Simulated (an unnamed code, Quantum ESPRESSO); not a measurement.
# Work function of Sc(0001), 4 layers, one monolayer of Al on top sites, part 2 of 6

Aim: the work function of each face of Sc(0001), 4 layers, one monolayer of Al on top sites, and how it moves with functional, pseudopotentials and boundary condition.

Quantum ESPRESSO 7.5; plane-wave DFT, PBE, GBRV ultrasoft pseudopotentials; geometry and cross-check by the unnamed code with PAW datasets.

So far. Step 2 (Geometry from the unnamed code): The relaxation lowers the energy by 4 meV an atom. Held were the atoms numbered 1 and 2; the forces quoted are those on the free ones.

### Step 3. SCF with pw.x

The two faces differ, so the slab has a dipole. tefield with eamp = 0 and dipfield cancel the false field of the periodic images; the ramp (emaxpos, eopreg) must lie in the vacuum. pw.x drops all symmetry for this, which costs k-points.

Level of this step: plane-wave DFT, PBE, GBRV ultrasoft pseudopotentials (Quantum ESPRESSO 7.5).

Input file scf.in:

```
&control
  prefix = 'scf'
  outdir = './out'
  pseudo_dir = './pseudo'
  calculation = 'scf'
  tprnfor = .true.
  tefield = .true.
  dipfield = .true.
/
&system
  ibrav = 0
  nat = 5
  ntyp = 2
  ecutwfc = 40
  ecutrho = 200
  occupations = 'smearing'
  smearing = 'mv'
  degauss = 0.02
  edir = 3
  emaxpos = 0.97
  eopreg = 0.04
  eamp = 0.0
/
&electrons
  conv_thr = 1e-07
  mixing_beta = 0.4
  electron_maxstep = 120
  mixing_mode = 'local-TF'
/
ATOMIC_SPECIES
  Sc  44.9559  sc_pbe_v1.uspp.F.UPF
  Al  26.9815  al_pbe_v1.uspp.F.UPF
CELL_PARAMETERS angstrom
  3.30999999998470 0.00000000000000 0.00000000000000
  1.65499999999235 2.86654408651325 0.00000000000000
  0.00000000000000 0.00000000000000 26.91421000000000
ATOMIC_POSITIONS crystal
  Sc  0.666666666667 0.666666666667 0.308387279400
  Sc  0.000000000000 0.000000000000 0.406405018000
  Sc  0.666666666667 0.666666666667 0.503209267582
  Sc  0.000000000000 0.000000000000 0.596975454166
  Al  0.000000000000 0.000000000000 0.707341646338
K_POINTS automatic
  12 12 1 0 0 0
```

Run with:

```console
$ OMP_NUM_THREADS=1 mpirun -n 4 pw.x -nk 4 -in scf.in > scf.out
```

Log:

```text
Program PWSCF v.7.5 starts
[citation notice left out]

     Parallel version (MPI & OpenMP), running on       4 processor cores
     Number of MPI processes:                 4
     Threads/MPI process:                     1

     MPI processes distributed on     1 nodes
[...]
Current dimensions of program PWSCF are:
     Max number of different atomic species (ntypx) = 10
     Max number of k-points (npk) =  40000
     Max angular momentum in pseudopotentials (lmaxx) =  4
     Presently no symmetry can be used with electric field

     K-points division:     npool     =       4
     Subspace diagonalization in iterative solution of the eigenvalue problem:
     a serial algorithm will be used

     G-vector sticks info
     --------------------
     sticks:   dense  smooth     PW     G-vecs:    dense   smooth      PW
     Sum         547     433    151                82267    58993   11055

     Using Slab Decomposition

     bravais-lattice index     =            0
     lattice parameter (alat)  =       6.2550  a.u.
     unit-cell volume          =    1723.3157 (a.u.)^3
     number of atoms/cell      =            5
     number of atomic types    =            2
     number of electrons       =        47.00
     number of Kohn-Sham states=           29
     kinetic-energy cutoff     =      40.0000  Ry
     charge density cutoff     =     200.0000  Ry
     scf convergence threshold =      1.0E-07
     mixing beta               =       0.4000
     number of iterations used =            8  local-TF  mixing
     Exchange-correlation= SLA  PW   PBE  PBE
                           (   1   4   3   4   0   0   0)

     celldm(1)=   6.254993  celldm(2)=   0.000000  celldm(3)=   0.000000
     celldm(4)=   0.000000  celldm(5)=   0.000000  celldm(6)=   0.000000

     crystal axes: (cart. coord. in units of alat)
               a(1) = (   1.000000   0.000000   0.000000 )
               a(2) = (   0.500000   0.866025   0.000000 )
               a(3) = (   0.000000   0.000000   8.131181 )

     reciprocal axes: (cart. coord. in units 2 pi/alat)
               b(1) = (  1.000000 -0.577350  0.000000 )
               b(2) = (  0.000000  1.154701  0.000000 )
               b(3) = (  0.000000  0.000000  0.122983 )

     PseudoPot. # 1 for Sc read from file:
     ./pseudo/sc_pbe_v1.uspp.F.UPF
     Pseudo is Ultrasoft + core correction, Zval = 11.0
     Generated by new atomic code, or converted to UPF format
     Using radial grid of  849 points,  6 beta functions with:
                l(1) =   0
                l(2) =   0
                l(3) =   1
                l(4) =   1
                l(5) =   2
                l(6) =   2
     Q(r) pseudized with  6 coefficients,  rinner =    1.200   1.200   1.200
                                                       1.200   1.200

     PseudoPot. # 2 for Al read from file:
     ./pseudo/al_pbe_v1.uspp.F.UPF
     Pseudo is Ultrasoft + core correction, Zval =  3.0
     Generated by new atomic code, or converted to UPF format
     Using radial grid of  893 points,  3 beta functions with:
                l(1) =   0
                l(2) =   1
                l(3) =   2
     Q(r) pseudized with  8 coefficients,  rinner =    0.900   0.900   0.900
                                                       0.900   0.900

     atomic species   valence    mass     pseudopotential
     Sc               11.00    44.95590     Sc( 1.00)
     Al                3.00    26.98150     Al( 1.00)

     No symmetry found

   Cartesian axes

     site n.     atom                  positions (alat units)
         1        Sc     tau(   1) = (   1.0000000   0.5773503   2.5075529  )
         2        Sc     tau(   2) = (   0.0000000   0.0000000   3.3045529  )
         3        Sc     tau(   3) = (   1.0000000   0.5773503   4.0916858  )
         4        Sc     tau(   4) = (   0.0000000   0.0000000   4.8541156  )
         5        Al     tau(   5) = (   0.0000000   0.0000000   5.7515231  )

     number of k points=    74  Marzari-Vanderbilt smearing, width (Ry)=  0.0200
                       cart. coord. in units 2pi/alat
        k(    1) = (   0.0000000   0.0000000   0.0000000), wk =   0.0138889
        k(    2) = (   0.0000000   0.0962250   0.0000000), wk =   0.0277778
        k(    3) = (   0.0000000   0.1924501   0.0000000), wk =   0.0277778
        k(    4) = (   0.0000000   0.2886751   0.0000000), wk =   0.0277778
        k(    5) = (   0.0000000   0.3849002   0.0000000), wk =   0.0277778
        k(    6) = (   0.0000000   0.4811252   0.0000000), wk =   0.0277778
        k(    7) = (   0.0000000  -0.5773503   0.0000000), wk =   0.0138889
        k(    8) = (   0.0833333  -0.0481125   0.0000000), wk =   0.0277778
        k(    9) = (   0.0833333   0.0481125   0.0000000), wk =   0.0277778
        k(   10) = (   0.0833333   0.1443376   0.0000000), wk =   0.0277778
[...]
k(   74) = (  -0.5000000  -0.2886751   0.0000000), wk =   0.0138889

     Dense  grid:    82267 G-vectors     FFT dimensions: (  30,  30, 240)

     Smooth grid:    58993 G-vectors     FFT dimensions: (  25,  25, 216)

     Check: negative core charge=   -0.000003

     Initial potential from superposition of free atoms

     starting charge      46.9879, renormalised to      47.0000

     negative rho (up, down):  8.564E-04 0.000E+00

     Adding external electric field

     Computed dipole along edir(3) :
        Dipole                0.0219 Ry au,          0.0556 Debye
        Dipole field          0.0002 Ry au,

        Potential amp.       -0.0156 Ry
        Total length         48.8261 bohr

     Starting wfcs are   56 randomized atomic wfcs

     Self-consistent Calculation

     iteration #  1     ecut=    40.00 Ry     beta= 0.40
     Davidson diagonalization with overlap
     ethr =  1.00E-02,  avg # of iterations =  2.0

     negative rho (up, down):  3.565E-05 0.000E+00

     Adding external electric field

     Computed dipole along edir(3) :
        Dipole                0.0238 Ry au,          0.0605 Debye
        Dipole field          0.0002 Ry au,

        Potential amp.       -0.0170 Ry
        Total length         48.8261 bohr

     total energy              =    -383.87306366 Ry
     estimated scf accuracy    <       4.19748696 Ry

[...]
negative rho (up, down):  1.800E-04 0.000E+00

[...]
Dipole               -0.1258 Ry au,         -0.3197 Debye
[...]
total energy              =    -383.85827862 Ry
     estimated scf accuracy    <       0.00537785 Ry

     iteration # 14     ecut=    40.00 Ry     beta= 0.40
[...]
c_bands:  1 eigenvalues not converged
[...]
negative rho (up, down):  6.915E-05 0.000E+00

[...]
Dipole               -0.1266 Ry au,         -0.3217 Debye
[...]
total energy              =    -383.85858816 Ry
     estimated scf accuracy    <       0.02505498 Ry

[...]
iteration # 22     ecut=    40.00 Ry     beta= 0.40
[...]
negative rho (up, down):  7.702E-04 0.000E+00

[...]
Dipole               -0.0991 Ry au,         -0.2520 Debye
[...]
total energy              =    -383.85875291 Ry
     estimated scf accuracy    <       0.00001276 Ry

     iteration # 23     ecut=    40.00 Ry     beta= 0.40
[...]
negative rho (up, down):  7.649E-04 0.000E+00

[...]
Dipole               -0.0995 Ry au,         -0.2530 Debye
[...]
total energy              =    -383.85875366 Ry
     estimated scf accuracy    <       0.00000361 Ry

     iteration # 24     ecut=    40.00 Ry     beta= 0.40
[...]
negative rho (up, down):  7.618E-04 0.000E+00

[...]
Dipole               -0.0996 Ry au,         -0.2531 Debye
[...]
total energy              =    -383.85875378 Ry
     estimated scf accuracy    <       0.00000085 Ry

     iteration # 25     ecut=    40.00 Ry     beta= 0.40
[...]
negative rho (up, down):  7.820E-04 0.000E+00

[...]
Dipole               -0.0994 Ry au,         -0.2527 Debye
[...]
total energy              =    -383.85875389 Ry
     estimated scf accuracy    <       0.00000032 Ry

     iteration # 26     ecut=    40.00 Ry     beta= 0.40
[...]
negative rho (up, down):  7.900E-04 0.000E+00

[...]
Dipole               -0.0995 Ry au,         -0.2528 Debye
[...]
total energy              =    -383.85875391 Ry
     estimated scf accuracy    <       0.00000064 Ry

     iteration # 27     ecut=    40.00 Ry     beta= 0.40
[...]
negative rho (up, down):  7.941E-04 0.000E+00

[...]
Dipole               -0.0995 Ry au,         -0.2530 Debye
[...]
total energy              =    -383.85875387 Ry
     estimated scf accuracy    <       0.00000048 Ry

     iteration # 28     ecut=    40.00 Ry     beta= 0.40
[...]
negative rho (up, down):  7.947E-04 0.000E+00

[...]
Dipole               -0.0995 Ry au,         -0.2529 Debye
[...]
total energy              =    -383.85875389 Ry
     estimated scf accuracy    <       0.00000011 Ry

     iteration # 29     ecut=    40.00 Ry     beta= 0.40
[...]
negative rho (up, down):  8.047E-04 0.000E+00

[...]
Dipole               -0.0989 Ry au,         -0.2515 Debye
[...]
End of self-consistent calculation

          k = 0.0000 0.0000 0.0000 (  7375 PWs)   bands (ev):

   -47.9108 -47.6138 -47.4415 -47.3115 -26.6182 -26.3595 -26.3595 -26.2954
   -26.1103 -26.0976 -26.0976 -25.9169 -25.9169 -25.8707 -25.7930 -25.7930
    -4.5815  -2.8243  -2.0526  -1.0207  -0.0538   1.1036   2.0399   2.5578
     3.0498   3.3370   3.3396   3.5251   3.5320

          k = 0.0000 0.0962 0.0000 (  7377 PWs)   bands (ev):

   -47.9086 -47.6116 -47.4392 -47.3095 -26.6150 -26.3778 -26.3636 -26.2908
   -26.1212 -26.1033 -26.1019 -25.9369 -25.9213 -25.8685 -25.8091 -25.7968
    -4.4582  -2.6762  -1.9101  -0.8837   0.0772   1.1874   2.0543   2.4760
     2.9968   3.2000   3.3424   3.4302   3.4605

          k = 0.0000 0.1925 0.0000 (  7365 PWs)   bands (ev):

   -47.9026 -47.6053 -47.4329 -47.3040 -26.6064 -26.4272 -26.3750 -26.2789
   -26.1691 -26.1135 -26.1005 -25.9864 -25.9331 -25.8682 -25.8516 -25.8072
    -4.0905  -2.2471  -1.5012  -0.4960   0.4401   1.4109   2.0190   2.3161
     2.8452   2.9102   3.0265   3.2742   3.5552

          k = 0.0000 0.2887 0.0000 (  7373 PWs)   bands (ev):

   -47.8943 -47.5968 -47.4243 -47.2965 -26.5948 -26.4934 -26.3905 -26.2677
   -26.2313 -26.1294 -26.0992 -26.0484 -25.9492 -25.9056 -25.8719 -25.8214
    -3.4841  -1.5856  -0.8878   0.0575   0.9233   1.6642   1.8669   2.1743
     2.4805   2.5886   2.9080   3.1325   3.4072

          k = 0.0000 0.3849 0.0000 (  7375 PWs)   bands (ev):

   -47.8861 -47.5882 -47.4156 -47.2891 -26.5840 -26.5581 -26.4059 -26.3065
   -26.2458 -26.1453 -26.1244 -26.0852 -25.9652 -25.9496 -25.8796 -25.8355
    -2.6506  -0.7842  -0.1986   0.5753   1.2447   1.6865   1.8252   2.0316
     2.2568   2.3524   2.7033   3.0245   3.3574

          k = 0.0000 0.4811 0.0000 (  7383 PWs)   bands (ev):

   -47.8800 -47.5820 -47.4093 -47.2836 -26.6060 -26.5755 -26.4172 -26.3523
   -26.2433 -26.1646 -26.1569 -26.0919 -25.9769 -25.9721 -25.8875 -25.8458
    -1.6233  -0.0036   0.3528   0.7844   1.1596   1.3050   1.5727   1.8264
     1.8948   2.3788   2.7611   3.0810   3.3197

[...]
the Fermi energy is     1.9759 ev

!    total energy              =    -383.85875383 Ry
     estimated scf accuracy    <       0.00000006 Ry
     smearing contrib. (-TS)   =      -0.00305358 Ry
     internal energy E=F+TS    =    -383.85570025 Ry

     The total energy is F=E-TS. E is the sum of the following terms:
     one-electron contribution =   -2491.34737572 Ry
     hartree contribution      =    1242.00731471 Ry
     xc contribution           =     -57.23390180 Ry
     ewald contribution        =     922.71819117 Ry
     electric field correction =       0.00007138 Ry

     convergence has been achieved in  29 iterations

     negative rho (up, down):  8.047E-04 0.000E+00

     Forces acting on atoms (cartesian axes, Ry/au):

     atom    1 type  1   force =     0.00000024   -0.00000001    0.00975193
     atom    2 type  1   force =     0.00000024    0.00000003   -0.00838174
     atom    3 type  1   force =    -0.00000015   -0.00000008   -0.00091939
     atom    4 type  1   force =    -0.00000028    0.00000003   -0.00068305
     atom    5 type  2   force =    -0.00000005    0.00000004    0.00023225

     Total force =     0.012912     Total SCF correction =     0.001076

[...]
=------------------------------------------------------------------------------=
   JOB DONE.
=------------------------------------------------------------------------------=
[key lines of the parts left out:]
Dipole field         -0.0007 Ry au,
```

Read from the output:

```
free energy             : -5222.6644 eV
Fermi energy            : 1.976 eV
dipole along the normal : -0.05236 e·Å
```

The run needed 29 iterations to bring the estimated error under 1e-07 Ry; the largest force on any atom, held or free, is 0.25 eV/Å.

### Step 4. Potential by pp.x

The vacuum level is read from the electrostatic potential (plot_num = 11), averaged over planes.

Input file pot.in:

```
&inputpp
  prefix = 'scf'
  outdir = './out'
  filplot = 'pot.dat'
  plot_num = 11
/
```

Run with:

```console
$ OMP_NUM_THREADS=1 mpirun -n 4 pp.x -in pot.in > pot.out
```

Log:

```text
[banner, memory and clock lines left out]
Program POST-PROC v.7.5 starts

          URL

     ./out/scf.save/

     IMPORTANT: XC functional enforced from input :
     Exchange-correlation= PBE
                           (   1   4   3   4   0   0   0)
     Any further DFT definition will be discarded
     Please, verify this is what you really want

     Check: negative core charge=   -0.000003

     negative rho (up, down):  8.047E-04 0.000E+00

     Adding external electric field

     Computed dipole along edir(3) :
        Dipole               -0.0989 Ry au,         -0.2515 Debye
        Dipole field         -0.0007 Ry au,

        Potential amp.        0.0705 Ry
        Total length         48.8261 bohr

     Calling punch_plot, plot_num =  11

     Adding external electric field

     Computed dipole along edir(3) :
        Dipole               -0.0989 Ry au,         -0.2515 Debye
        Dipole field         -0.0007 Ry au,

        Potential amp.        0.0705 Ry
        Total length         48.8261 bohr

     Writing data to file  pot.dat
     Message from routine chdens:
     namelist plot not found or invalid, exiting
```

This step gave:

| Item | Value |
| --- | --- |
| work function of the upper face | 4.588 eV |
| slope of the potential above | 4.67e-4 eV/Å |
| upper vacuum line continued to the top atoms, over the Fermi level | 4.585 eV |
| work function of the lower face | 3.589 eV |
| slope of the potential below | -0.001172 eV/Å |
| lower vacuum line continued to the bottom atoms, over the Fermi level | 3.582 eV |

The potential energy, planar mean oscillates, so the rows of the table below give means over windows of 2.69 Å about each position, cut where the curve ends. Its maxima inside the range that stand out by 2 % of the span (Å: eV): 9.6: 0.927, 12.2: 0.631, 14.8: 0.497, 17.6: 2.39, 26.0: 4.59. Its minima: 8.3: -12.8, 11.0: -12.4, 13.6: -12.3, 16.0: -12.6, 19.1: -9.86.

Electrostatic potential energy of an electron, with the sawtooth; zero at the Fermi level. The potential energy, planar mean by z; means over each step:

```csv
z (Å),"potential energy, planar mean (eV)"
1.34,3.60
4.04,3.57
6.73,-0.139
9.42,-5.28
12.11,-5.44
14.80,-5.82
17.48,-2.75
20.18,-0.550
22.87,4.57
25.56,4.50
```

Electrostatic potential energy in the ca plane at fractional y = 0.000, with atoms of Sc and Al within 0.2 Å of it. With pseudopotentials it is smooth inside the atoms' cores, unlike the true potential.

Ten even steps from '0' (-53 eV) to '9' (5 eV), each cell a mean:
```
98510148999999985100478863014799999999999999
98743478999999987434689986446899999999999999
99877789998888998777899998788999999999999999
99998999988778999988999999999999999999999999
99999999987778999999999999999999999999999999
99988899988788999888899999889999999999999999
98765678998889988655789987667899999999999999
98521258999999986201588874125899999999999999
97400047999999984000378862003799999999999999
```
Columns run along c (16.0 Å, from fractional 0.35 to 0.95 of the cell; values clipped at the 3rd and 97th percentile), rows up along a (3.3 Å). Atoms in or near the plane, at fractional coordinates: Sc at (0.41, 0.00), Sc at (0.60, 0.00), Al at (0.71, 0.00).

The vacuum is flat to 1.2 meV/Å, so its level is well defined. Inside the slab the curve depends on the local part of the pseudopotentials; only the vacuum level has a meaning of its own.

### Step 5. Planar and running averages

A running mean over one period damps the atomic wiggles and leaves the mean of this pseudopotential's potential.

Input file avg.in:

```
1
pot.dat
1.0
408
3
4.9852297976
```

Run with:

```console
$ OMP_NUM_THREADS=1 average.x < avg.in > avg.out
```

Log:

```text
[banner, memory and clock lines left out]
Program AVERAGE v.7.5 starts

          URL

     Reading header from file  pot.dat
     Reading data from file  pot.dat
     Output written to file avg.dat

[...]
```

Electrostatic potential energy of an electron, with the sawtooth; zero at the Fermi level; window 2.6381 Å. The potential energy by z:

```csv
z (Å),planar mean (eV),running mean (eV)
0.0,3.84,3.98
0.5,3.59,3.79
1.0,3.59,3.65
1.5,3.59,3.59
2.0,3.59,3.59
2.5,3.59,3.59
3.0,3.59,3.59
3.5,3.59,3.58
4.0,3.58,3.57
4.5,3.57,3.54
5.0,3.54,3.45
5.5,3.45,3.22
6.0,3.19,2.64
6.5,2.51,1.16
7.0,0.847,-1.63
7.5,-3.40,-4.36
8.0,-10.8,-5.53
8.5,-11.6,-5.59
9.0,-3.87,-5.26
9.5,0.784,-4.95
10.0,-0.745,-4.98
10.5,-8.10,-5.18
11.0,-12.3,-5.28
11.5,-6.15,-5.27
12.0,-0.00493,-5.17
12.5,-0.0970,-5.14
13.0,-6.37,-5.22
13.5,-12.2,-5.26
14.0,-7.74,-5.31
14.5,-0.706,-5.45
15.0,0.0615,-5.53
15.5,-5.91,-5.50
16.0,-12.4,-5.41
16.5,-8.69,-4.98
17.0,-1.03,-3.74
17.5,2.21,-2.37
18.0,1.44,-2.42
18.5,-4.18,-3.05
19.0,-9.82,-3.26
19.5,-5.53,-2.89
20.0,0.774,-1.35
20.5,3.34,1.31
21.0,4.21,3.35
21.5,4.47,4.19
22.0,4.55,4.47
22.5,4.58,4.55
23.0,4.59,4.58
23.5,4.59,4.58
24.0,4.59,4.59
24.5,4.59,4.59
25.0,4.59,4.58
25.5,4.59,4.50
26.0,4.59,4.34
26.5,4.22,4.15
```

Where the running mean is not flat inside, average.x's window, rounded to the grid, doesn't match the spacings there.

(Continued in part 3 of 6.)

[Logs are printed without paths, hosts, clocks, repeated set-up lines and the standing remarks that a program may print on its own settings, such as how far it seeks lower states.]

[Hosts, paths, dates, database ids (printed as entryN), source tags and the programs' standing remarks are cut or masked in the printed files.]

[Maps of the electrostatic potential energy from the unnamed code leave out the sawtooth potential of an applied field or a dipole correction, so their vacuum need not be flat; planar profiles and work functions include it.]
